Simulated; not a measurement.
# Structural relaxation of random alloy of the zinc-blende GaAs-GaSb line, x = 0.75 (64 atoms), part 3 of 3

How does random alloy of the zinc-blende GaAs-GaSb line, x = 0.75 (64 atoms) relax, and what do bonds, charges and levels look like afterwards?

Kohn-Sham DFT, PBE, PAW (set soft_2), plane waves.

The cell: 32 Ga, 8 As and 24 Sb. The host structure and its lattice constant were typed by rule, without a check against the phase diagram. The levels lack spin–orbit coupling.

So far. Step 3 (Cell and atoms relaxed): The relaxation changed the energy by -31.4 meV/atom, and atoms moved by 0.10 Å r.m.s., 0.19 Å at most.

## Step 6: Functional r2SCAN (500 eV)

The meta-GGA r2SCAN uses the kinetic energy density as well as the density and its gradient. Besides, the cutoff goes from 420 to 500 eV.

This step: Kohn-Sham DFT, r2SCAN, PAW (set soft_2), plane waves.

input.yaml

```yaml
crystal:
  lattice:
    - [12.20346, -0.0003, -0.00041]
    - [-0.0003, 12.20124, -0.00053]
    - [-0.00041, -0.00053, 12.19661]
  atoms:
    [... the 64 atom lines of step 5 ...]
kpoints:
  mp_grid: { grid: [2, 2, 2] }
hamiltonian:
  xc: r2scan
scf:
  occupations: { method: fermi_dirac, width: 0.1 }
output:
  forces: true
  stress: true
  populations: true
  dos:
    method: { smearing: { sigma: 0.08 } }
    de: 0.05
    projected: { site_lists: { As: [As], Ga: [Ga], Sb: [Sb] } }
  eigenvalues: true
```

Command:

```sh
> dft run input.yaml --threads 6 --pin off --max-ram 76800MiB --backend cuda --events-out ev --progress --plain --runs-dir out
```

Numbers of over 12 decimals in the logs are rounded to 6 here.

Log:

```text
[...]
GPU FFT provider: cuFFT
GPU libraries: cuBLAS 13.8.2, cuFFT 12.4.0, cuSOLVER 12.3.4
Crystal: 64 atoms, lattice volume = 1816.043 Å³
Basis set: ecut = 500 eV, 46297 PW (Γ), exchange–correlation on 360×360×360 points (64 copies of the dense FFT grid, shifted against one another)
Bands: 538, of which v1, the nominal top of the filled ones, is band 448 counted from 1 (447 counted from 0)
Symmetry: 1 space group operations
[...]
k-points: 8
[...]
GPU buffer pool allocated for 729000 grid points (all kernels)
[...]
SCF iter   1: F=—  HF=-316200.866953 eV  |F-HF|=—  |Δ(HF+E_count)|=         —  Δρ=7.64e-3  dr2=4.44e-1  dr2_τ=9.09e-2  ethr=1.77e-3  ⟨swp⟩=6.0  Hψ=15828  notcnv=0  defer=34
[...]
SCF iter   8: F=—  HF=-316201.050580 eV  |F-HF|=—  |Δ(HF+E_count)|=   4.82e-7  Δρ=3.72e-6  dr2=5.77e-7  dr2_τ=5.20e-9  ethr=3.92e-10  ⟨swp⟩=2.0  Hψ=6252  notcnv=0  defer=365
SCF iter   9: F=-316201.050580 eV  HF=-316201.050580 eV  |F-HF|=3.80e-8  |Δ(HF+E_count)|=   9.74e-8  Δρ=1.55e-6  dr2=7.45e-8  dr2_τ=8.54e-10  ethr=1.12e-11  ⟨swp⟩=11.4  Hψ=21777  notcnv=0
SCF 1 converged in 9 iterations: F = -316201.050580 eV  dr2 = 7.45e-8
[...]
SCF converged after 9 iterations
Free energy (F): -316201.050580 eV
[...]
Internal energy: -316200.970520 eV  (E = F + TS)
E sigma→0 (E₀):  -316201.010550 eV
Entropy (-TS):   -0.080060 eV (-1.251 meV/atom)
Fermi energy:    7.194720 eV
[...]
Σ components = -316201.050580   (vs F -316201.050580, Δ=0.00e0)
--- Forces (eV/Å), atoms counted from 1 ---
  atom   1  Ga     0.00653082     0.00945775    -0.01131053
  atom   2  As    -0.02190101    -0.01725240     0.01509035
  atom   3  Ga     0.00663976     0.00555640     0.00846703
  atom   4  Sb    -0.00004504    -0.01709201    -0.00446173
[...]
atom  64  Sb     0.00207897    -0.00056978     0.01877102
  max |Σ_I F_I| component: 4.43e-6 eV/Å
--- Stress (GPa, compression-positive) ---
       -2.098600       0.004469       0.000369
        0.004469      -2.095912       0.000492
        0.000369       0.000492      -2.096600
  P = ⅓ Tr σ = -2.0970 GPa (-20.970 kbar)
--- Band table (eV; the first three rows and the last of 8) ---
[...]
--- Löwdin populations: 64 sites ---
  site symbol       q [e]
     0     Ga     13.1729
     1     As     15.0335
     2     Ga     13.1748
[...]
63     Sb     14.6927
  spilling = 0.001565 (of n_electrons = 896.000000)
```

Wall time 18 s (1 × NVIDIA H100 80GB HBM3 with 6 threads of AMD EPYC 7R13 (Zen 3), shared host); peak memory 4.1 GiB; 44 s of CPU time.

That memory is the host's; the program planned up to 28.7 GiB on the GPU.

Geometry and reference: those of the single point at the relaxed geometry.

Forces differ from those of the single point at the relaxed geometry by 12 meV/Å r.m.s.; the pressure by -2.1 GPa. It took 18 s and 9 cycles; the reference's time can't be set against it, since the two runs asked for unlike analyses.

## Step 7: Functional PBEsol

PBEsol restores the gradient expansion of exchange for slowly varying densities and usually gives shorter bonds in solids than PBE.

This step: Kohn-Sham DFT, PBEsol, PAW (set soft_2), plane waves.

input.yaml: that of step 6 with these lines changed.

```diff
@@ -10,3 +10,3 @@
 hamiltonian:
-  xc: r2scan
+  xc: pbesol
 scf:
```

Log:

```text
[...]
GPU FFT provider: cuFFT
GPU libraries: cuBLAS 13.8.2, cuFFT 12.4.0, cuSOLVER 12.3.4
Crystal: 64 atoms, lattice volume = 1816.043 Å³
Basis set: ecut = 420 eV, 35513 PW (Γ), exchange–correlation on 180×180×180 points (8 copies of the dense FFT grid, shifted against one another)
Bands: 538, of which v1, the nominal top of the filled ones, is band 448 counted from 1 (447 counted from 0)
Symmetry: 1 space group operations
[...]
k-points: 8
[...]
GPU buffer pool allocated for 729000 grid points (all kernels)
[...]
SCF iter   1: F=—  HF=-312090.005628 eV  |F-HF|=—  |Δ(HF+E_count)|=         —  Δρ=2.89e-3  dr2=2.43e-1  ethr=1.77e-3  ⟨swp⟩=6.0  Hψ=15837  notcnv=0  defer=12
[...]
SCF iter   7: F=—  HF=-312089.904187 eV  |F-HF|=—  |Δ(HF+E_count)|=   1.31e-5  Δρ=6.00e-6  dr2=2.00e-6  ethr=4.74e-9  ⟨swp⟩=2.0  Hψ=6324  notcnv=0  defer=124
SCF iter   8: F=-312089.904187 eV  HF=-312089.904187 eV  |F-HF|=2.20e-8  |Δ(HF+E_count)|=   3.90e-7  Δρ=1.74e-6  dr2=8.07e-8  ethr=1.12e-11  ⟨swp⟩=9.5  Hψ=22896  notcnv=0
SCF 1 converged in 8 iterations: F = -312089.904187 eV  dr2 = 8.07e-8
[...]
SCF converged after 8 iterations
Free energy (F): -312089.904187 eV
[...]
Internal energy: -312089.770880 eV  (E = F + TS)
E sigma→0 (E₀):  -312089.837533 eV
Entropy (-TS):   -0.133307 eV (-2.083 meV/atom)
Fermi energy:    7.177913 eV
[...]
Σ components = -312089.904187   (vs F -312089.904187, Δ=0.00e0)
--- Forces (eV/Å), atoms counted from 1 ---
  atom   1  Ga     0.00393277     0.00511900    -0.00301609
  atom   2  As    -0.01300173    -0.00883481     0.00832260
  atom   3  Ga     0.00441976    -0.00034287     0.00308430
  atom   4  Sb    -0.00039663    -0.00742141    -0.00137686
[...]
atom  64  Sb     0.00006028    -0.00108706     0.00861369
  max |Σ_I F_I| component: 1.39e-5 eV/Å
--- Stress (GPa, compression-positive) ---
       -2.405183       0.001079      -0.000092
        0.001079      -2.404651       0.000053
       -0.000092       0.000053      -2.403493
  P = ⅓ Tr σ = -2.4044 GPa (-24.044 kbar)
--- Band table (eV; the first three rows and the last of 8) ---
[...]
--- Löwdin populations: 64 sites ---
  site symbol       q [e]
     0     Ga     13.2058
     1     As     14.9879
     2     Ga     13.2076
[...]
63     Sb     14.6714
  spilling = 0.001380 (of n_electrons = 896.000000)
```

The job ended after 12 s (1 × NVIDIA H100 80GB HBM3 with 6 threads; peak memory 3.4 GiB; 29 s of CPU time).

That memory is the host's; the program planned up to 25.4 GiB on the GPU.

Geometry and reference: those of the single point at the relaxed geometry.

Forces differ from those of the single point at the relaxed geometry by 5.9 meV/Å r.m.s.; the pressure by -2.4 GPa.

## Step 8: What each setting buys

Each row is set against the single point at the relaxed geometry (Kohn-Sham DFT, PBE, PAW (set soft_2), plane waves; r.m.s. force component 0.00124 eV/Å). Times are for 1 × NVIDIA H100 80GB HBM3 with 6 threads of AMD EPYC 7R13 (Zen 3), shared host. The reference's time includes grids, which some other runs skip.

| run | Δ force, r.m.s. (meV/Å) | Δ pressure (GPa) | cycles | time | host memory (GiB) | planned on the GPU (GiB) |
| --- | --- | --- | --- | --- | --- | --- |
| reference | - | - | 8 | 12 s | 3.4 | 25 |
| functional r2SCAN (500 eV) | 11.9 | -2.09 | 9 | 18 s | 4.1 | 29 |
| functional PBEsol | 5.89 | -2.40 | 8 | 12 s | 3.4 | 25 |

## Step 9: Outcome

```json
{
  "energy change in the relaxation": "-31.45 meV/atom",
  "r.m.s. displacement": "0.105 Å",
  "largest displacement": "0.193 Å",
  "free energy per atom": "-4930.4055 eV/atom",
  "density": "5.26 g/cm³",
  "pressure": "-0.003068 GPa",
  "r.m.s. force component": "0.00124 eV/Å",
  "wall time of the 5 DFT runs": "82 s"
}
```

In words: Relaxation lowers the energy by 31.4 meV/atom and moves atoms by 0.10 Å r.m.s.; the r.m.s. force component goes from 0.38 to 0.0012 eV/Å. Displacements are taken in the final cell, so they leave out its strain. By the final cutoffs no bond was broken or made. The cell grew by 0.3 % in volume. From the first step to the last the energy fell by 2.013 eV, across changes of basis, and the largest move was 0.19 Å (Ga43). The Ga-As bonds change most in mean length: from 2.641 Å (spread 0.023) to 2.531 Å (spread 0.020). Counting bonds as in the table, all As atoms have 4, all Ga atoms have 4 and all Sb atoms have 4 bonded neighbours. Levels near the Fermi energy are neither full nor empty under the smearing, so no gap is quoted.

Among the changes of functional, dispersion, potentials or spin set against this reference, functional r2SCAN (500 eV) moves the forces most, by 12 meV/Å r.m.s.

[Logs are printed without paths, hosts, clocks, repeated set-up lines and the standing remarks that a program may print on its own settings, such as how far it seeks lower states.]

[Hosts, paths, dates, database ids (printed as entryN), source tags and the programs' standing remarks are cut or masked in the printed files.]
